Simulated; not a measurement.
# From LDA to G0W0: SrCa2Ti3O9 (perovskite [001] superlattice) (P4mm), part 2 of 2

Aim: the quasiparticle gap of SrCa2Ti3O9 (perovskite [001] superlattice) (P4mm), starting from LDA.

LDA, then G0W0 on it, plane waves, PAW. Known limits of the many-body steps: not at the basis limit; no spin-orbit coupling; coarse k mesh.

So far. Step 2 (Bands along the symmetry lines): The gap is indirect, with the least direct gap 0.61 eV higher.

The structure was built from a prototype and need not be the compound's stable phase.

**3. One-shot GW**

G0W0 replaces the xc potential by the self-energy, built once from these orbitals. Only a window of levels is corrected, while the sums run over the empty bands that the input names. This step takes PAW set soft_1 files.

This step: G0W0 on LDA, plane waves, PAW; PAW set soft_1.

Input file input.yaml:

```yaml
crystal:
  lattice:
    - [3.8045773291, 0.0, 0.0]
    - [0.0, 3.8045773291, 0.0]
    - [0.0, 0.0, 11.6835785208]
  atoms:
    - { symbol: Sr, position: [0.0, 0.0, 0.0980510756] }
    - { symbol: O, position: [0.5, 0.5, 0.0785108879] }
    - { symbol: Ti, position: [0.5, 0.5, 0.2624136497] }
    - { symbol: O, position: [0.5, 0.0, 0.2457860363] }
    - { symbol: O, position: [0.0, 0.5, 0.2457860363] }
    - { symbol: Ca, position: [0.0, 0.0, 0.4401599465] }
    - { symbol: O, position: [0.5, 0.5, 0.4164249785] }
    - { symbol: Ti, position: [0.5, 0.5, 0.5917414226] }
    - { symbol: O, position: [0.5, 0.0, 0.5744821911] }
    - { symbol: O, position: [0.0, 0.5, 0.5744821911] }
    - { symbol: Ca, position: [0.0, 0.0, 0.771176202] }
    - { symbol: O, position: [0.5, 0.5, 0.7467904033] }
    - { symbol: Ti, position: [0.5, 0.5, 0.9228523167] }
    - { symbol: O, position: [0.5, 0.0, 0.9052151201] }
    - { symbol: O, position: [0.0, 0.5, 0.9052151201] }
kpoints:
  mp_grid: { grid: [4, 4, 2] }
hamiltonian:
  xc: lda
  pseudopotentials: { kind: paw, paw: { folder: soft_1 }, xc_functional: pbe }
scf:
  occupations: { method: fixed }
gw:
  n_empty_bands: 327
  ecut_chi: 90.0
  qp_bands: [v4, c4]
  qp_kpoints: band_edges
  screening: { model: contour_deformation }
```

Command:

```sh
dft run input.yaml --threads 4 --pin off --max-ram 17510MiB --backend cpu --events-out ev --progress --plain --runs-dir out
```

Numbers of over 12 decimals in the logs are rounded to 6 here.

What it wrote:

```text
[...]
Crystal: 15 atoms, lattice volume = 169.118 Å³
Basis set: ecut = 420 eV, 3295 PW (Γ)
Bands: 75, of which v1, the nominal top of the filled ones, is band 60 counted from 1 (59 counted from 0)
Symmetry: 8 space group operations
[...]
k-points: 12 of 32
[...]
SCF iter   1: F=—  HF=-19365.596250 eV  |F-HF|=—  |Δ(HF+E_count)|=         —  Δρ=5.62e-2  dr2=5.42e0  ethr=3.10e-3  ⟨swp⟩=4.8  Hψ=3159  notcnv=0  defer=138
[...]
SCF iter  11: F=-19364.149523 eV  HF=-19364.149523 eV  |F-HF|=2.22e-8  |Δ(HF+E_count)|=   2.20e-9  Δρ=5.71e-6  dr2=5.85e-8  ethr=8.33e-11  ⟨swp⟩=15.5  Hψ=4552  notcnv=0
SCF 1 converged in 11 iterations: F = -19364.149523 eV  dr2 = 5.85e-8
[...]
NSCF: frozen V_eff on 12 k-points
G₀W₀ screening: q 1/12
[... further progress lines ...]
SCF converged after 11 iterations
Free energy (F): -19364.149523 eV
[...]
Internal energy: -19364.149523 eV  (E = F + TS)
E sigma→0 (E₀):  -19364.149523 eV
Fermi energy:    9.669565 eV
[...]
--- Band table (eV; the first three rows and the last of 12) ---
  k-point 0: bands = [... 56 lower, 8.8734, 8.9089, 9.0569, 9.0569, 11.4276, 11.6095, 11.7861, 12.1640, ... 11 higher]
  k-point 1: bands = [... 56 lower, 8.8793, 8.8793, 9.0635, 9.0635, 11.4329, 11.5974, 11.7931, 12.5257, ... 11 higher]
  k-point 2: bands = [... 56 lower, 8.5132, 8.6724, 8.7870, 8.8153, 12.1899, 12.5428, 12.6620, 12.6853, ... 11 higher]
  k-point 11: bands = [... 56 lower, 9.4180, 9.4350, 9.4350, 9.6696, 13.6917, 13.6917, 13.8321, 13.8321, ... 11 higher]
--- G₀W₀: contour deformation, 6 samples at zero and on the imaginary axis and 1 off it, 32 q-points, 327 empty bands' worth ---
  eigenvalues of the whole cell's RPA ε∞ on this k-mesh (on a slab, of 1 + 4πα/V) = 5.4303, 5.9270, 5.9270; static W/v taken at q = 0 is 0.170749
  bands read: the sum over 387 bands ends inside a degenerate multiplet in 1 slot, whose members it reads at an even weight; the widest, k=0: bands 387 to 388 (counted from 1) at 1/2 each
  gw.qp_kpoints: band_edges: 8 of 12 stored k-points solved, in 1 pass; an edge of the gap read off the rows below is read off those points alone
    valence top: of the k-points left out ik 6 came nearest to being solved in a further pass, in band 59 (counted from 1, as in the quasiparticle table): it holds the edge there only if its correction is more favourable than any solved in that band by at least 0.805 eV; those differ by 0.105 eV
    conduction bottom: of the k-points left out ik 2 came nearest to being solved in a further pass, in band 61 (counted from 1, as in the quasiparticle table): it holds the edge there only if its correction is more favourable than any solved in that band by at least 0.749 eV; those differ by 0.055 eV
  `?` marks the rows in doubt; gw_qp.tsv's column doubts and the gw_qp event give each row's grounds
    ik  band        ε_KS         Σx   Σc(E_QP)       V_xc       Z   E_QP_lin       E_QP  E_QP is
     0    57      8.8734   -26.2135     4.5678   -21.6037  0.7386     8.8314     8.8314  root
     0    58      8.9089   -26.6294     4.5931   -22.0026  0.7407     8.8753     8.8753  root
     0    59      9.0569   -26.2032     4.6088   -21.5451  0.7379     9.0076     9.0076  root
     0    60      9.0569   -26.2032     4.6088   -21.5451  0.7379     9.0076     9.0076  root
     0    61     11.4276   -12.5550    -6.3646   -20.7312  0.7552    13.3043    13.2392  root
     0    62     11.6095   -12.6936    -6.4418   -20.9619  0.7522    13.5034    13.4361  root
     0    63     11.7861   -12.8398    -6.4366   -21.0907  0.7508    13.6671    13.6004  root
     0    64     12.1640   -13.6401    -5.7864   -21.1831  0.7505    13.9810    13.9206  root
     1    57      8.8793   -26.2525     4.5905   -21.6164  0.7385     8.8337     8.8338  root
     1    58      8.8793   -26.2525     4.5905   -21.6164  0.7385     8.8337     8.8338  root
     1    59      9.0635   -26.2228     4.6174   -21.5547  0.7378     9.0128     9.0128  root
     1    60      9.0635   -26.2228     4.6174   -21.5547  0.7378     9.0128     9.0128  root
     1    61     11.4329   -12.5773    -6.3821   -20.7739  0.7548    13.3127    13.2475  root
     1    62     11.5974   -12.6421    -6.4005   -20.8623  0.7532    13.4837    13.4171  root
     1    63     11.7931   -12.8709    -6.4615   -21.1505  0.7502    13.6787    13.6113  root
     1    64     12.5257   -13.9889    -5.9828   -21.7548  0.7425    14.3771    14.3087  root
     4    57      8.3562   -25.5466     4.3049   -21.2015  0.7360     8.3160     8.3160  root
     4    58      8.6650   -26.4356     4.6694   -21.7008  0.7385     8.5996     8.5997  root
     4    59      9.0395   -25.5004     4.6762   -20.7069  0.7342     8.9220     8.9222  root
     4    60      9.2021   -25.5785     4.6690   -20.8111  0.7336     9.1036     9.1038  root
     4    61     12.2741   -13.7813    -6.0794   -21.6589  0.7459    14.1394    14.0723  root
     4    62     13.3300   -14.4954    -6.7073   -23.0510  0.7223    15.2721    15.1783  root
     4    63     13.4252   -14.5037    -6.9844   -23.3137  0.7134    15.3555    15.2509  root ?
     4    64     13.4777   -14.4676    -6.7511   -23.0632  0.7202    15.4178    15.3222  root
     5    57      8.2145   -25.8599     4.5193   -21.2518  0.7362     8.1256     8.1258  root
     5    58      8.2540   -25.7151     4.4314   -21.2191  0.7357     8.1894     8.1895  root
     5    59      8.3284   -24.5832     4.5974   -19.8313  0.7279     8.1734     8.1739  root
     5    60      9.4108   -25.8826     4.6906   -21.1108  0.7353     9.3295     9.3296  root
     5    61     12.6060   -14.0524    -6.2573   -22.1267  0.7387    14.4976    14.4230  root
     5    62     12.7172   -14.0387    -6.2481   -22.0964  0.7378    14.6016    14.5269  root
     5    63     13.4274   -14.5203    -6.9945   -23.3407  0.7131    15.3582    15.2533  root ?
     5    64     13.5214   -14.1303    -6.7833   -22.7601  0.7219    15.4653    15.3679  root
     8    57      8.7129   -25.1836     4.7104   -20.3345  0.7300     8.5739     8.5743  root
     8    58      8.9590   -25.2709     4.7608   -20.3850  0.7290     8.8336     8.8339  root
     8    59      9.0744   -25.5322     4.6891   -20.7312  0.7336     8.9623     8.9625  root
     8    60      9.2139   -25.6007     4.6892   -20.8122  0.7331     9.1146     9.1148  root
     8    61     12.7294   -14.1916    -6.4039   -22.4474  0.7372    14.6606    14.5813  root
     8    62     13.4698   -14.2744    -6.8883   -23.0188  0.7214    15.4228    15.3259  root
     8    63     13.5993   -14.6688    -6.9601   -23.4795  0.7139    15.5536    15.4499  root ?
     8    64     13.6084   -14.2131    -6.9449   -23.0052  0.7197    15.5534    15.4556  root
     9    57      8.7624   -25.1287     4.6844   -20.3332  0.7293     8.6511     8.6513  root
     9    58      8.7828   -25.2403     4.7130   -20.3865  0.7309     8.6417     8.6420  root
     9    59      9.0009   -25.2873     4.7732   -20.3944  0.7282     8.8809     8.8811  root
     9    60      9.4249   -25.9330     4.6988   -21.1531  0.7353     9.3437     9.3439  root
     9    61     12.9333   -14.1699    -6.5406   -22.5587  0.7328    14.8650    14.7815  root
     9    62     13.0447   -14.0992    -6.5783   -22.5192  0.7319    14.9701    14.8864  root
     9    63     13.6103   -14.5160    -6.9819   -23.3517  0.7151    15.5676    15.4640  root ?
     9    64     13.6581   -13.8365    -7.2831   -22.9564  0.7125    15.6024    15.4949  root ?
    10    57      9.1533   -25.5022     4.6770   -20.7161  0.7335     9.0441     9.0443  root
    10    58      9.2347   -25.9319     4.7269   -21.1376  0.7358     9.1673     9.1674  root
    10    59      9.4187   -25.9447     4.7220   -21.1668  0.7336     9.3627     9.3628  root
    10    60      9.6693   -26.1166     4.8163   -21.2387  0.7326     9.6075     9.6076  root
    10    61     13.6423   -14.8944    -6.8890   -23.6347  0.7133    15.5969    15.4936  root ?
    10    62     13.6423   -14.8944    -6.8890   -23.6347  0.7133    15.5969    15.4936  root ?
    10    63     13.9812   -14.5116    -7.3170   -23.6870  0.7065    15.9531    15.8397  root ?
    10    64     13.9812   -14.5116    -7.3170   -23.6870  0.7065    15.9531    15.8397  root ?
    11    57      9.4180   -25.9407     4.7218   -21.1631  0.7336     9.3620     9.3621  root
    11    58      9.4350   -25.9714     4.7022   -21.1889  0.7354     9.3547     9.3548  root
    11    59      9.4350   -25.9714     4.7022   -21.1889  0.7354     9.3547     9.3548  root
    11    60      9.6696   -26.1188     4.8164   -21.2408  0.7326     9.6079     9.6080  root
    11    61     13.6917   -14.7784    -6.9845   -23.6166  0.7124    15.6505    15.5453  root ?
    11    62     13.6917   -14.7784    -6.9845   -23.6166  0.7124    15.6505    15.5453  root ?
    11    63     13.8321   -14.7326    -7.0511   -23.6303  0.7102    15.7850    15.6787  root ?
    11    64     13.8321   -14.7326    -7.0511   -23.6303  0.7102    15.7850    15.6787  root ?
```

Run time: 4.4 min. Hardware: 4 threads of Arm Neoverse V1, shared host; peak memory 2.5 GiB.

Numbers from this step:

| Quantity | Value |
| --- | --- |
| bands summed | 387 |
| RPA ε∞ on this mesh (eigenvalues) | 5.430, 5.927, 5.927 |
| plane waves in the screening matrix | 307 |
| q-points in the mesh | 32 |
| G0W0 gap on the mesh | 3.631 eV |
| k of the valence top | -0.5, -0.5, -0.5 |
| k of the conduction bottom | 0, 0, 0 |
| starting gap on the mesh | 1.758 eV |
| Z at the valence top | 0.7326 |
| Z at the conduction bottom | 0.7552 |
| least direct G0W0 gap on the computed points | 4.232 eV |

The gap on the mesh goes from 1.76 eV to 3.63 eV, a correction of +1.87 eV. Between the two edge states, bare exchange in place of the xc potential would open the gap by 13.05 eV, and correlation takes back 11.18 eV.

Limits: finite bands, cutoff and mesh; no spin-orbit coupling; coarse k mesh. v1 is the top filled band, c1 the lowest empty one. The levels before and after the correction (eV, zero at the valence-band top of each column):

```
           conduction bottom  valence top
Kohn-Sham               1.76         0.00
     G0W0               3.63         0.00
```

```
                            level  occupation  energy (eV)
Kohn-Sham                    Γ v3           2       -0.761
Kohn-Sham                 Γ v2-v1           2       -0.613
Kohn-Sham                    Γ c1           0        1.758
Kohn-Sham                    Γ c2           0        1.940
Kohn-Sham                    Γ c3           0        2.117
Kohn-Sham  (-0.5 -0.5 -0.5) v3-v2           2       -0.235
Kohn-Sham     (-0.5 -0.5 -0.5) v1           2        0.000
Kohn-Sham  (-0.5 -0.5 -0.5) c1-c2           0        4.022
Kohn-Sham     (-0.5 -0.5 -0.5) c3           0        4.163
     G0W0                    Γ v3           2       -0.733
     G0W0                 Γ v2-v1           2       -0.600
     G0W0                    Γ c1           0        3.631
     G0W0                    Γ c2           0        3.828
     G0W0                    Γ c3           0        3.992
     G0W0  (-0.5 -0.5 -0.5) v3-v2           2       -0.253
     G0W0     (-0.5 -0.5 -0.5) v1           2        0.000
     G0W0  (-0.5 -0.5 -0.5) c1-c2           0        5.937
     G0W0     (-0.5 -0.5 -0.5) c3           0        6.071
```

Mean over the mesh in bins of 0.25 1/Å. The static inverse dielectric function, diagonal by length of q+G:

```
length of q+G (Å⁻¹)  static inverse dielectric function, diagonal
               0.27                                         0.202
               0.50                                         0.229
               0.76                                         0.285
               0.99                                         0.339
               1.26                                         0.410
               1.49                                         0.469
               1.76                                         0.536
               2.02                                         0.594
               2.25                                         0.639
               2.51                                         0.688
               2.75                                         0.726
               3.01                                         0.765
               3.26                                         0.798
               3.50                                         0.824
               3.76                                         0.849
               3.99                                         0.869
               4.25                                         0.888
               4.51                                         0.905
               4.75                                         0.919
```

How the two edges are built up, in eV (the quasiparticle level is the starting level plus Σx plus Σc less Vxc):

```
 run               edge  start      Σx     Σc     Vxc     Z     QP
G0W0        valence top   9.67  -26.12   4.82  -21.24  0.73   9.61
G0W0  conduction bottom  11.43  -12.55  -6.36  -20.73  0.76  13.24
```

**4. Spin-orbit coupling**

The many-body steps leave out spin-orbit coupling, so its effect is taken from a two-component run, with twice the bands.

This step: DFT, LDA with spin-orbit coupling, plane waves, PAW; PAW set soft_1.

Changes to input.yaml since step 3:

```diff
@@ -22,13 +22,22 @@
 kpoints:
-  mp_grid: { grid: [4, 4, 2] }
+  mp_grid: { grid: [6, 6, 2] }
+  band_path:
+    path:
+      - [0.0, 0.0, 0.0]
+      - [0.0, 0.5, 0.0]
+      - [0.5, 0.5, 0.0]
+      - [0.0, 0.0, 0.5]
+      - [0.0, 0.5, 0.5]
+      - [0.5, 0.5, 0.5]
+    npoints: 1
 hamiltonian:
   xc: lda
-  pseudopotentials: { kind: paw, paw: { folder: soft_1 }, xc_functional: pbe }
+  pseudopotentials: { kind: paw_fr, paw: { folder: soft_1 }, xc_functional: pbe }
 scf:
   occupations: { method: fixed }
-gw:
-  n_empty_bands: 327
-  ecut_chi: 90.0
-  qp_bands: [v4, c4]
-  qp_kpoints: band_edges
-  screening: { model: contour_deformation }
+  n_extra_bands: 18
+magnetization:
+  noncollinear: true
+  spin_orbit: true
+output:
+  eigenvalues: true
```

What it wrote:

```text
[...]
non-collinear run that drives no moment, with spin-orbit: no starting moment large enough to seed its density (crystal.atoms[].spin), no starting occupations that ask for one, no magnetisation constraint and no magnetic field, so the semilocal B_xc is pinned to zero
Crystal: 15 atoms, lattice volume = 169.118 Å³
Basis set: ecut = 420 eV, 3295 PW (Γ)
Bands: 138, of which v1, the nominal top of the filled ones, is band 120 counted from 1 (119 counted from 0)
Symmetry: 8 space group operations + 8 with time reversal
[...]
k-points: 20 of 72
Projection manifold: j_resolved (fully-relativistic pseudo-atomic orbitals)
[...]
SCF iter   1: F=—  HF=-19366.453728 eV  |F-HF|=—  |Δ(HF+E_count)|=         —  Δρ=5.62e-2  dr2=5.43e0  dr2_m=0.00e0 (ungated)  ethr=3.10e-3  |M|=0.00e0 ∫|m|=0.00e0 μB  |m|>n=0.0e0 m-floor=0.0e0 τ_xc=0.0e0  β_m=0.30  ⟨swp⟩=5.3  Hψ=11559  notcnv=0  defer=256
[...]
spin=Noncollinear: Resta preconditioning applied to the charge; magnetization (m_x, m_y, m_z) channels mix plain (no charge-response kernel on spin).
SCF iter   2: F=—  HF=-19365.679783 eV  |F-HF|=—  |Δ(HF+E_count)|=   7.74e-1  Δρ=3.82e-2  dr2=2.59e0  dr2_m=0.00e0 (ungated)  ethr=3.10e-3  |M|=0.00e0 ∫|m|=0.00e0 μB  |m|>n=0.0e0 m-floor=0.0e0 τ_xc=0.0e0  β_m=0.61  ⟨swp⟩=2.9  Hψ=3565  notcnv=0  defer=243
[...]
SCF iter  11: F=-19365.012430 eV  HF=-19365.012430 eV  |F-HF|=3.37e-8  |Δ(HF+E_count)|=   2.66e-9  Δρ=6.10e-6  dr2=7.15e-8  dr2_m=0.00e0 (ungated)  ethr=8.33e-11  |M|=0.00e0 ∫|m|=0.00e0 μB  |m|>n=0.0e0 m-floor=0.0e0 τ_xc=0.0e0  ⟨swp⟩=11.9  Hψ=12341  notcnv=0
SCF 1 converged in 11 iterations: F = -19365.012430 eV  dr2 = 7.15e-8
[...]
SCF converged after 11 iterations
Magnetization: |M| = 0.0000 μB,  M = (+0.0000, +0.0000, +0.0000) μB
Absolute magnetization: 0.0000 μB (∫|m|)
  site 0: m = (+0.0000, +0.0000, +0.0000) μB, |m| = 0.0000 μB  (R = 1.06 Å)
  site 1: m = (+0.0000, +0.0000, +0.0000) μB, |m| = 0.0000 μB  (R = 0.75 Å)
  site 2: m = (+0.0000, +0.0000, +0.0000) μB, |m| = 0.0000 μB  (R = 0.74 Å)
  site 3: m = (+0.0000, +0.0000, +0.0000) μB, |m| = 0.0000 μB  (R = 0.79 Å)
  site 4: m = (+0.0000, +0.0000, +0.0000) μB, |m| = 0.0000 μB  (R = 0.79 Å)
  site 5: m = (+0.0000, +0.0000, +0.0000) μB, |m| = 0.0000 μB  (R = 1.02 Å)
  site 6: m = (+0.0000, +0.0000, +0.0000) μB, |m| = 0.0000 μB  (R = 0.74 Å)
  site 7: m = (+0.0000, +0.0000, +0.0000) μB, |m| = 0.0000 μB  (R = 0.75 Å)
[...]
site 11: m = (+0.0000, +0.0000, +0.0000) μB, |m| = 0.0000 μB  (R = 0.75 Å)
  site 12: m = (+0.0000, +0.0000, +0.0000) μB, |m| = 0.0000 μB  (R = 0.75 Å)
  site 13: m = (+0.0000, +0.0000, +0.0000) μB, |m| = 0.0000 μB  (R = 0.79 Å)
  site 14: m = (+0.0000, +0.0000, +0.0000) μB, |m| = 0.0000 μB  (R = 0.79 Å)
Free energy (F): -19365.012430 eV
[...]
Internal energy: -19365.012430 eV  (E = F + TS)
E sigma→0 (E₀):  -19365.012430 eV
Fermi energy:    9.669682 eV
[...]
--- Band table (eV; the first three rows and the last of 20) ---
  k-point 0: bands = [... 116 lower, 9.0370, 9.0370, 9.0781, 9.0781, 11.4274, 11.4274, 11.6088, 11.6088, ... 14 higher]
  k-point 1: bands = [... 116 lower, 9.0427, 9.0427, 9.0847, 9.0847, 11.4328, 11.4328, 11.5965, 11.5965, ... 14 higher]
  k-point 2: bands = [... 116 lower, 8.7186, 8.7212, 8.9179, 8.9410, 11.9923, 12.0002, 12.1553, 12.1586, ... 14 higher]
  k-point 19: bands = [... 116 lower, 9.4395, 9.4395, 9.6697, 9.6697, 13.6802, 13.6802, 13.6987, 13.6987, ... 14 higher]
```

Run time: 94 s. Hardware: 4 threads; peak memory 2.4 GiB.

Numbers from this step:

| Quantity | Value |
| --- | --- |
| gap | 1.758 eV |
| valence top at | A |
| conduction bottom at | Γ |
| least direct gap | 2.348 eV |

The gap is that of LDA.

With spin-orbit coupling the LDA gap goes from 1.758 eV to 1.758 eV, a change of −0.0002 eV, read at the same corners and edge points and on the mesh. Added to the G0W0 gap, 3.631 eV, it gives 3.631 eV.

**5. What came out**

* LDA gap: 1.76 eV, indirect
* G0W0 gap on the mesh: 3.63 eV, from k = (-0.500, -0.500, -0.500) to k = Γ
* with the spin-orbit change: 3.63 eV
* GW settings: 4×4×2 mesh, 327 empty bands, screening to 90 eV, PAW set soft_1 files
* known limits: not at the basis limit; coarse k mesh

The correction moves the gap on the mesh from 1.76 eV to 3.63 eV (+1.87 eV): the valence edge shifts by −0.06 eV and the conduction edge by +1.81 eV on the run's own scale. Z is 0.73 and 0.76 at the edges, as usual for well-defined quasiparticles. The GW step took 4.4 min, about 8.6 times the 31 s of the LDA step. Bands and cutoff are finite, so the gap is not at the basis limit. The miss can reach some tenths of an eV and take either sign; the mesh is an error of its own. The 4×4×2 mesh is coarse for this cell (its supercell is 15 Å along the shortest edge). The RPA ε∞ on it, from the LDA start, is 5.43 and 5.93; such meshes misread the long-range screening, most where the gap is narrow.

[Paths, hosts, dates, memory and timing lines, banners, echoed tables and standing remarks are left out of the program output.]

[Logs are printed without paths, hosts, clocks, repeated set-up lines and the standing remarks that a program may print on its own settings, such as how far it seeks lower states.]

[Runs of the session that timed out or met a known fault of the program may be left out.]

[Cells called generated may have been cut or substituted from an entry of the Crystallography Open Database or the Materials Project.]

[Hosts, paths, dates, database ids (printed as entryN), source tags and the programs' standing remarks are cut or masked in the printed files.]
